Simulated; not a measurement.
**Tl chain started as a strip of triangles: period, moment and channels by functional**

Aim: how far do the period, the moment and the conductance of the Tl chain started as a strip of triangles depend on the functional, the datasets and spin-orbit coupling, and at what cost?

Calculated with an electronic-structure code; DFT PBE, plane waves, PAW; relaxation of a chain's period, in the first sound run; inputs show where later runs differ.

**1. The starting structure**

The cell holds 2 atoms: 2 Tl. Its edges and angles: a = 9.000 Å, b = 7.500 Å, c = 2.838 Å, α = 90.0°, β = 90.0°, γ = 90.0°. Vacuum lies along a and b. The structure's axis is c.

**2. Relaxing the period, level PBE, cutoff 420 eV**

Band widths follow the bond lengths, so the chain is relaxed first. The atoms and the third cell vector are free; the box across stays fixed as vacuum. Moments are seeded so that a magnetic state can form if it lies lower. A Fermi-Dirac smearing is set since the result may be a metal. The pressure printed is a third of the stress's trace over the whole box, vacuum included; only the stress along the axis is relaxed.

File input.yaml:

```yaml
crystal:
  lattice:
    - [9.0, 0.0, 0.0]
    - [0.0, 7.5, 0.0]
    - [0.0, 0.0, 2.83765]
  atoms:
    - { symbol: Tl, position: [0.365311111, 0.5, 0.0], spin: 0.5 }
    - { symbol: Tl, position: [0.634688889, 0.5, 0.5], spin: 0.5 }
magnetization:
  spin_polarized: true
kpoints:
  mp_grid: { grid: [1, 1, 29] }
scf:
  occupations: { method: fermi_dirac, width: 0.05 }
hamiltonian:
  xc: pbe
relax:
  cell: { fix: [a, b, alpha, beta, gamma] }
  max_steps: 60
```

Command:

```bash
dft run input.yaml --threads 4 --pin off --max-ram 8192MiB --backend cpu --events-out ev --progress --plain --runs-dir out
```

Numbers of over 12 decimals in the logs are rounded to 6 here.

Log:

```text
Engine: dft, x86_64-unknown-linux-gnu
Pseudopotentials: kind: paw
Pseudopotential: Tl, paw, valence charge 13, recommended cutoff 420 eV (normal), Tl.paw
Functional definition: PBE
  parameter kappa = 0.804
  parameter beta = 0.066725
  exchange = pbe_x(kappa = kappa, mu = beta*pi^2/3)
  correlation = pbe_c(beta = beta)
Crystal: 2 atoms, lattice volume = 191.541 Å³
Basis set: ecut = 420 eV, 3755 PW (Γ), exchange–correlation on 128×108×40 points (8 copies of the dense FFT grid, shifted against one another)
Bands: 18, of which v1, the nominal top of the filled ones, is band 13 counted from 1 (12 counted from 0)
Symmetry: 8 space group operations
Space group: Pmma (ITA 51), of the structure as read, at distance tolerance 5.8e-5 Å
Magnetic group: BNS 51.289 (UNI 387), of the structure as read, at distance tolerance 5.8e-5 Å
k-points: 15 of 29
Non-local potential: Tl, projectors of the file, l = 0: 2, l = 1: 2, l = 2: 2, l = 3: 1
PAW form: soft (Blöchl's): semilocal exchange-correlation on the pseudo side does not see the compensation charge
PAW one-centre angular grid: Tl, 590 points (default); XC on 64 Gauss nodes
Initial density: superposition of atomic densities (neutral atoms: chi_scale 0, normalization atom)
Starting moments: Σ|m| = 1 μB on 2 of 2 sites
Initial wavefunctions: pseudopotential atomic-orbital guess
Functional: x = pbe(κ = 0.804, μ = 0.219515), c = pbe(β = 0.066725)
iter 1 solved again at ethr=1.42e-3 eV; its pass at ethr=3.10e-3 eV (dr2=3.70e-1 eV) is discarded
SCF iter   1: F=—  HF=-22886.510131 eV  |F-HF|=—  |Δ(HF+E_count)|=         —  Δρ=1.32e-2 (↑1.32e-2 ↓9.93e-3)  dr2=3.75e-1  dr2_m=1.93e-1  M=0.114 μB ∫|m|=0.114 μB  β_m=0.30  ethr=1.42e-3  ⟨swp⟩=1.0  Hψ=3897  notcnv=0
preconditioner: auto → LDOS  [metal: Δε(μ)=0.092 eV  Ē_g=13.459 eV  σ=0.050 eV  W_gap=0.43  n_scr=20 (ndim 8)  ℏωp=13.7 eV  f_vac=0.548  D(μ)=1.48/eV (n_scr^D=8)]
spin=Collinear: LDOS preconditioning applied to the charge; magnetization (m = ρ↑ − ρ↓) channel mixes plain (no charge-response kernel on spin).
SCF iter   2: F=—  HF=-22886.463692 eV  |F-HF|=—  |Δ(HF+E_count)|=   4.64e-2  Δρ=8.73e-3 (↑8.73e-3 ↓7.47e-3)  dr2=1.66e-1  dr2_m=9.61e-2  M=0.106 μB ∫|m|=0.106 μB  β_m=0.30  ethr=1.42e-3  ⟨swp⟩=2.0  Hψ=656  notcnv=0
SCF iter   3: F=—  HF=-22886.439871 eV  |F-HF|=—  |Δ(HF+E_count)|=   2.38e-2  Δρ=6.10e-3 (↑4.75e-3 ↓6.10e-3)  dr2=2.95e-2  dr2_m=4.75e-2  M=0.109 μB ∫|m|=0.109 μB  β_m=0.30  ethr=6.40e-4  ⟨swp⟩=2.0  Hψ=1102  notcnv=0  defer=2
SCF iter   4: F=—  HF=-22886.448691 eV  |F-HF|=—  |Δ(HF+E_count)|=   8.82e-3  Δρ=4.11e-3 (↑4.11e-3 ↓3.54e-3)  dr2=1.32e-2  dr2_m=2.43e-2  M=0.088 μB ∫|m|=0.088 μB  β_m=0.30  ethr=1.13e-4  ⟨swp⟩=2.0  Hψ=1130  notcnv=0  defer=4
SCF iter   5: F=—  HF=-22886.448829 eV  |F-HF|=—  |Δ(HF+E_count)|=   1.38e-4  Δρ=2.76e-3 (↑2.59e-3 ↓2.76e-3)  dr2=9.91e-4  dr2_m=1.23e-2  M=0.076 μB ∫|m|=0.076 μB  β_m=0.30  ethr=5.06e-5  ⟨swp⟩=2.0  Hψ=1078  notcnv=0  defer=5
SCF iter   6: F=—  HF=-22886.451402 eV  |F-HF|=—  |Δ(HF+E_count)|=   2.57e-3  Δρ=1.93e-3 (↑1.93e-3 ↓1.87e-3)  dr2=9.62e-5  dr2_m=6.31e-3  M=0.065 μB ∫|m|=0.065 μB  β_m=0.30  ethr=3.81e-6  ⟨swp⟩=2.4  Hψ=1064  notcnv=0  defer=8
SCF iter   7: F=—  HF=-22886.452494 eV  |F-HF|=—  |Δ(HF+E_count)|=   1.09e-3  Δρ=1.37e-3 (↑1.37e-3 ↓1.35e-3)  dr2=1.79e-5  dr2_m=3.25e-3  M=0.055 μB ∫|m|=0.055 μB  β_m=0.30  ethr=3.70e-7  ⟨swp⟩=2.4  Hψ=1009  notcnv=0  defer=8
Mixer restart at iter 7: flushing history
spin-set hold released at iteration 7 (site moments contracting): the magnetisation degrees of freedom join the quasi-Newton model from the next iteration; the mixer history was flushed
SCF iter   8: F=—  HF=-22886.453064 eV  |F-HF|=—  |Δ(HF+E_count)|=   5.70e-4  Δρ=9.85e-4 (↑9.85e-4 ↓9.74e-4)  dr2=1.08e-5  dr2_m=1.68e-3  M=0.047 μB ∫|m|=0.047 μB  β_m=0.65  ethr=6.89e-8  ⟨swp⟩=2.0  Hψ=593  notcnv=0  defer=8
SCF iter   9: F=—  HF=-22886.453844 eV  |F-HF|=—  |Δ(HF+E_count)|=   7.80e-4  Δρ=8.43e-5 (↑8.38e-5 ↓8.43e-5)  dr2=4.20e-7  dr2_m=1.23e-5  M=0.018 μB ∫|m|=0.018 μB  β_m=0.82  ethr=4.14e-8  ⟨swp⟩=2.1  Hψ=934  notcnv=0  defer=8
SCF iter  10: F=—  HF=-22886.453881 eV  |F-HF|=—  |Δ(HF+E_count)|=   3.68e-5  Δρ=4.81e-5 (↑4.81e-5 ↓4.79e-5)  dr2=1.21e-7  dr2_m=4.03e-6  M=0.011 μB ∫|m|=0.011 μB  β_m=0.91  ethr=1.62e-9  ⟨swp⟩=3.8  Hψ=1306  notcnv=0  defer=8
SCF iter  11: F=—  HF=-22886.453905 eV  |F-HF|=—  |Δ(HF+E_count)|=   2.34e-5  Δρ=3.97e-6 (↑3.67e-6 ↓3.97e-6)  dr2=2.22e-8  dr2_m=2.27e-8  M=0.001 μB ∫|m|=0.001 μB  β_m=0.96  ethr=3.85e-10  ⟨swp⟩=5.8  Hψ=2371  notcnv=0
SCF iter  12: F=—  HF=-22886.453905 eV  |F-HF|=—  |Δ(HF+E_count)|=   1.63e-7  Δρ=1.50e-6 (↑1.50e-6 ↓1.43e-6)  dr2=2.32e-8  dr2_m=4.81e-10  M=0.000 μB ∫|m|=0.000 μB  β_m=0.77  ethr=8.52e-11  ⟨swp⟩=4.0  Hψ=1840  notcnv=0
SCF iter  13: F=—  HF=-22886.453905 eV  |F-HF|=—  |Δ(HF+E_count)|=  9.50e-10  Δρ=3.82e-7 (↑3.82e-7 ↓3.59e-7)  dr2=1.13e-9  dr2_m=4.63e-11  M=0.000 μB ∫|m|=0.000 μB  β_m=0.85  ethr=8.52e-11  ⟨swp⟩=3.8  Hψ=1521  notcnv=0
SCF iter  14: F=-22886.453905 eV  HF=-22886.453905 eV  |F-HF|=6.18e-11  |Δ(HF+E_count)|=  7.82e-10  Δρ=1.11e-7 (↑1.11e-7 ↓9.61e-8)  dr2=1.06e-10  dr2_m=1.52e-12  M=0.000 μB ∫|m|=0.000 μB  ethr=4.36e-12  ⟨swp⟩=2.5  Hψ=1076  notcnv=0
WARN: the starting moments were not kept: the SCF closed with an absolute magnetisation of 5.1e-6 μB, where they sum to 1 μB in size (2 sites). That is at most 0.1 of that sum. Measured as dr2_m measures the in/out step, that magnetisation stands 1.1e-12 eV from none, at or under the dr2_threshold of 1.0e-7 eV: it is no larger than a step whose dr2_m would equal this threshold. The system may hold no moment; this SCF [...]
SCF 1 converged in 14 iterations: F = -22886.453905 eV  dr2 = 1.06e-10
  greatest PAW one-centre occupation: 0.963 electrons in one spin orbital (limit 2), on the Tl atom at site 1 (counted from 0), in its partial waves of l = 2
relax step   1: F+E_penalty+E_count = -22886.45390476 eV  Δ(F+E_penalty+E_count) = +0.000e0 eV  max|allowed force component| = 2.572e0 eV/Å  Δτ_max = 0.0000 Å  P = +3.411 GPa  Ω = 191.541 Å³  fix = [a, b, alpha, beta, gamma]  reactions: a +4.814, b +0.297 GPa  (14 SCF iters, dr2 threshold 1.00e-7 eV, accepted)
Crystal: 2 atoms, lattice volume = 194.957 Å³
Basis set: ecut = 420 eV, 3799 PW (Γ), exchange–correlation on 128×108×40 points (8 copies of the dense FFT grid, shifted against one another)
Initial density: handed on by an earlier stage of this run
Starting moments: Σ|m| = 1 μB on 2 of 2 sites; this step starts from the density that it was given
[...]
SCF 3 converged in 7 iterations: F = -22887.196325 eV  dr2 = 1.11e-10
  greatest PAW one-centre occupation: 0.964 electrons in one spin orbital (limit 2), on the Tl atom at site 1 (counted from 0), in its partial waves of l = 2
relax step   3: F+E_penalty+E_count = -22887.19632453 eV  Δ(F+E_penalty+E_count) = -9.623e-2 eV  max|allowed force component| = 3.000e-1 eV/Å  Δτ_max = 0.0563 Å  P = +0.485 GPa  Ω = 199.098 Å³  energy of the carried Pulay correction = -6.993e-4 eV  fix = [a, b, alpha, beta, gamma]  reactions: a -0.014, b +0.266 GPa  (7 SCF iters, dr2 threshold 2.00e-7 eV, accepted)
[...]
relax step   4: F+E_penalty+E_count = -22887.23683339 eV  Δ(F+E_penalty+E_count) = -4.051e-2 eV  max|allowed force component| = 1.196e-1 eV/Å  Δτ_max = 0.0545 Å  P = +0.058 GPa  Ω = 202.994 Å³  energy of the carried Pulay correction = -1.043e-3 eV  fix = [a, b, alpha, beta, gamma]  reactions: a -0.491, b +0.247 GPa  (7 SCF iters, dr2 threshold 2.00e-7 eV, accepted)
[...]
relax step   5: F+E_penalty+E_count = -22887.24722020 eV  Δ(F+E_penalty+E_count) = -1.039e-2 eV  max|allowed force component| = 1.629e-2 eV/Å  Δτ_max = 0.0723 Å  P = -0.191 GPa  Ω = 205.698 Å³  energy of the carried Pulay correction = -1.275e-3 eV  fix = [a, b, alpha, beta, gamma]  reactions: a -0.891, b +0.215 GPa  (8 SCF iters, dr2 threshold 2.00e-7 eV, accepted)
[...]
relax step   6: F+E_penalty+E_count = -22887.24748046 eV  Δ(F+E_penalty+E_count) = -2.603e-4 eV  max|allowed force component| = 3.816e-4 eV/Å  Δτ_max = 0.0078 Å  P = -0.210 GPa  Ω = 206.362 Å³  energy of the carried Pulay correction = -1.331e-3 eV  fix = [a, b, alpha, beta, gamma]  reactions: a -0.832, b +0.215 GPa  (7 SCF iters, dr2 threshold 2.60e-8 eV, accepted)
Basis set: ecut = 420 eV, 4017 PW (Γ), exchange–correlation on 128×108×48 points (8 copies of the dense FFT grid, shifted against one another)
Initial wavefunctions: pseudopotential atomic-orbital guess (no wavefunctions were taken with the density)
iter 1 solved again at ethr=1.12e-7 eV; its pass at ethr=3.10e-3 eV (dr2=2.91e-5 eV) is discarded
SCF iter   1: F=—  HF=-22887.248283 eV  |F-HF|=—  |Δ(HF+E_count)|=         —  Δρ=3.26e-5 (↑3.26e-5 ↓3.26e-5)  dr2=1.54e-6  dr2_m=5.64e-12  M=-0.000 μB ∫|m|=0.000 μB  β_m=0.30  ethr=1.12e-7  ⟨swp⟩=3.6  Hψ=4374  notcnv=0
preconditioner: auto → LDOS  [metal: Δε(μ)=0.028 eV  Ē_g=12.570 eV  σ=0.050 eV  W_gap=0.14  n_scr=20 (ndim 8)  ℏωp=13.2 eV  f_vac=0.526  D(μ)=2.16/eV (n_scr^D=8)]
spin=Collinear: LDOS preconditioning applied to the charge; magnetization (m = ρ↑ − ρ↓) channel mixes plain (no charge-response kernel on spin).
SCF iter   2: F=—  HF=-22887.248306 eV  |F-HF|=—  |Δ(HF+E_count)|=   2.31e-5  Δρ=2.20e-5 (↑2.20e-5 ↓2.20e-5)  dr2=5.45e-7  dr2_m=3.71e-12  M=-0.000 μB ∫|m|=0.000 μB  β_m=0.50  ethr=5.91e-9  ⟨swp⟩=3.4  Hψ=964  notcnv=0
SCF iter   3: F=—  HF=-22887.248349 eV  |F-HF|=—  |Δ(HF+E_count)|=   4.29e-5  Δρ=5.44e-6 (↑5.43e-6 ↓5.44e-6)  dr2=3.03e-8  dr2_m=1.00e-12  M=-0.000 μB ∫|m|=0.000 μB  β_m=0.63  ethr=2.09e-9  ⟨swp⟩=2.5  Hψ=956  notcnv=0
SCF iter   4: F=—  HF=-22887.248356 eV  |F-HF|=—  |Δ(HF+E_count)|=   7.65e-6  Δρ=4.09e-7 (↑4.09e-7 ↓4.09e-7)  dr2=4.10e-10  dr2_m=1.95e-13  M=-0.000 μB ∫|m|=0.000 μB  β_m=0.73  ethr=1.17e-10  ⟨swp⟩=2.7  Hψ=965  notcnv=0
SCF iter   5: F=—  HF=-22887.248364 eV  |F-HF|=—  |Δ(HF+E_count)|=   7.20e-6  Δρ=1.11e-7 (↑1.10e-7 ↓1.11e-7)  dr2=1.23e-10  dr2_m=6.13e-14  M=-0.000 μB ∫|m|=0.000 μB  β_m=0.72  ethr=1.58e-12  ⟨swp⟩=3.5  Hψ=1058  notcnv=0
SCF iter   6: F=—  HF=-22887.248364 eV  |F-HF|=—  |Δ(HF+E_count)|=  7.57e-10  Δρ=2.95e-8 (↑2.74e-8 ↓2.95e-8)  dr2=2.20e-11  dr2_m=2.13e-14  M=-0.000 μB ∫|m|=0.000 μB  β_m=0.86  ethr=1.00e-12  ⟨swp⟩=2.0  Hψ=636  notcnv=0
SCF iter   7: F=-22887.248364 eV  HF=-22887.248364 eV  |F-HF|=3.64e-12  |Δ(HF+E_count)|=  1.49e-10  Δρ=8.68e-9 (↑8.34e-9 ↓8.68e-9)  dr2=1.73e-12  dr2_m=2.79e-15  M=-0.000 μB ∫|m|=0.000 μB  ethr=1.00e-12  ⟨swp⟩=5.4  Hψ=1956  notcnv=0
the starting moments were not kept: the SCF closed with an absolute magnetisation of 2.8e-7 μB, where they sum to 1 μB in size (2 sites). That is at most 0.1 of that sum. Measured as dr2_m measures the in/out step, that magnetisation stands 2.1e-15 eV from none, at or under the dr2_threshold of 2.0e-11 eV: it is no larger than a step whose dr2_m would equal this threshold.
SCF 7 converged in 7 iterations: F = -22887.248364 eV  dr2 = 1.73e-12
relax step   7: F+E_penalty+E_count = -22887.24836362 eV  Δ(F+E_penalty+E_count) = -8.832e-4 eV  max|allowed force component| = 4.111e-4 eV/Å  Δτ_max = 0.0000 Å  P = -0.215 GPa  Ω = 206.362 Å³  fix = [a, b, alpha, beta, gamma]  reactions: a -0.837, b +0.211 GPa  stress off target by 1.87e-2 GPa on what of the cell is left free  SCF on the basis re-selected at this cell (its energy is not comparable with the rows above)  (7 SCF iters)
basis re-selected at this cell: Δ(F+E_penalty+E_count) = -8.832e-4 eV, ΔP = -0.005 GPa vs the last step (what re-selecting the basis moved, of the pressure what is left beyond the Pulay correction that the steps carried, after the strain that the cell walked since its last selection, with what the two solves' SCF thresholds leave and, on support functions, any second-order correction that the steps lacked; it is no measure of the basis error at this ecutwfc). The dense FFT grid was sized anew with the basis: this SCF ran on 64×54×24 points, the steps before it on 64×54×20, so part of this shift can come from that change (see relax.cell in the input reference). [rest of the remark cut]
SCF converged after 7 iterations
Magnetization: -0.0000 μB (13.0000 up, 13.0000 down)
Absolute magnetization: 0.0000 μB (∫|ρ↑−ρ↓|, with the PAW one-centre terms)
Spin contamination: 0.0000 ħ² per cell (⟨S²⟩ above its minimum at these occupations)
Per-site moments (μB) at R_I (Å): [(-3.318604492554457e-8, 1.261102), (-3.3186044861901596e-8, 1.261102)]
Free energy (F): -22887.248364 eV
Harris-Foulkes:  -22887.248364 eV  (|F-HF|=3.64e-12)
Internal energy: -22887.231958 eV  (E = F + TS)
E sigma→0 (E₀):  -22887.240161 eV
Entropy (-TS):   -0.016406 eV (-8.203 meV/atom)
Fermi energy:    0.345163 eV
--- Per-component energies (eV) ---
  E_band       = -247.425620
  E_kinetic    = 664.521553
  E_local      = -4235.230138  (includes V_loc(G=0)·N_el)
  E_nonlocal   = 634.201096
  E_hartree    = 1757.272969
  E_xc         = -459.617042
  E_vxc        = -281.502747  (∫ρ·V_xc dr)
  E_paw        = -20327.304640  (= ΣΔE_a)
  E_vpaw       = -543.961474  (= ΣTr[D̂ρ^β])
  E_aug_tail   = 0.000067  (compensation charges beyond the density's cutoff)
  E_ewald      = -921.075824
  E_smearing   = -0.016406  (= −TS)
  E_closure    = -0.000000  (closes the sum)
  Σ components = -22887.248364   (vs F -22887.248364, Δ=0.00e0)
--- Forces (eV/Å), atoms counted from 1 ---
  atom   1  Tl     0.00041114     0.00000000     0.00000000
  atom   2  Tl    -0.00041114     0.00000000     0.00000000
  max |Σ_I F_I| component: 5.42e-20 eV/Å
--- Stress (GPa, compression-positive) ---
       -0.836524       0.000000       0.000000
        0.000000       0.211038       0.000000
        0.000000       0.000000      -0.018668
  P = ⅓ Tr σ = -0.2147 GPa (-2.147 kbar)
--- Relaxed structure (6 steps of the walk, 6 accepted, 1 SCFs on fresh bases) ---
  F+E_penalty+E_count = -22887.24836362 eV   max|allowed force component| = 4.111e-4 eV/Å   (the final SCF, on the basis selected at the relaxed cell)
  cell:  # Å, volume = 206.3621 Å³
    - [9.0, 0.0, 0.0]
    - [0.0, 7.5, 0.0]
    - [0.0, 0.0, 3.057216]
  atoms:
    - { symbol: Tl, position: [0.324278, 0.5, 0.0] }
    - { symbol: Tl, position: [0.675722, 0.5, 0.5] }
```

Run time: 30 s. Hardware: 4 threads of AMD EPYC 7R43, shared host; peak memory 0.55 GiB; 64 s of CPU time.

The steps of the relaxation:

| step | energy less that of the first step (eV) | largest force component (eV/Å) | pressure (GPa) | volume (Å³) |
| --- | --- | --- | --- | --- |
| 1 | 0.0000 | 2.5724 | 3.41 | 191.54 |
| 2 | -0.6462 | 0.6090 | 1.18 | 194.96 |
| 3 | -0.7424 | 0.3000 | 0.49 | 199.10 |
| 4 | -0.7829 | 0.1196 | 0.06 | 202.99 |
| 5 | -0.7933 | 0.0163 | -0.19 | 205.70 |
| 6 | -0.7936 | 0.0004 | -0.21 | 206.36 |
| 7* | -0.7945 | 0.0004 | -0.21 | 206.36 |

Relaxation steps marked * repeat the geometry before them on a plane-wave basis chosen anew for their cell, so energy and pressure can jump there.

The run keeps the 8 symmetry operations that it works with, so distortions that break them were not tested.

| cell as run | before | after | change |
| --- | --- | --- | --- |
| c (Å) | 2.838 | 3.057 | +7.7 % |

The atoms that moved most (Å, along periodic axes as changes of fractional coordinates times the final cell, across vacuum about the mean position):

| atom | dx | dy | dz | length |
| --- | --- | --- | --- | --- |
| Tl1 | -0.369 | 0.000 | 0.000 | 0.369 |
| Tl2 | 0.369 | 0.000 | 0.000 | 0.369 |

The relaxed structure:

```xyz
2
Lattice="9.0000 0.0000 0.0000 0.0000 7.5000 0.0000 0.0000 0.0000 3.0572" Properties=species:S:1:pos:R:3
Tl    2.9185    3.7500    0.0000
Tl    6.0815    3.7500    1.5286
```

Numbers from this step:

| Quantity | Value |
| --- | --- |
| energy at zero smearing | -22887.2402 eV |
| cell length along the wire | 3.057 Å |

The cell's length comes to 3.057 Å with no moment.

(Continued in part 2 of 4.)

[Logs are printed without paths, hosts, clocks, repeated set-up lines and the standing remarks that a program may print on its own settings, such as how far it seeks lower states.]

[Hosts, paths, dates, database ids (printed as entryN), source tags and the programs' standing remarks are cut or masked in the printed files.]
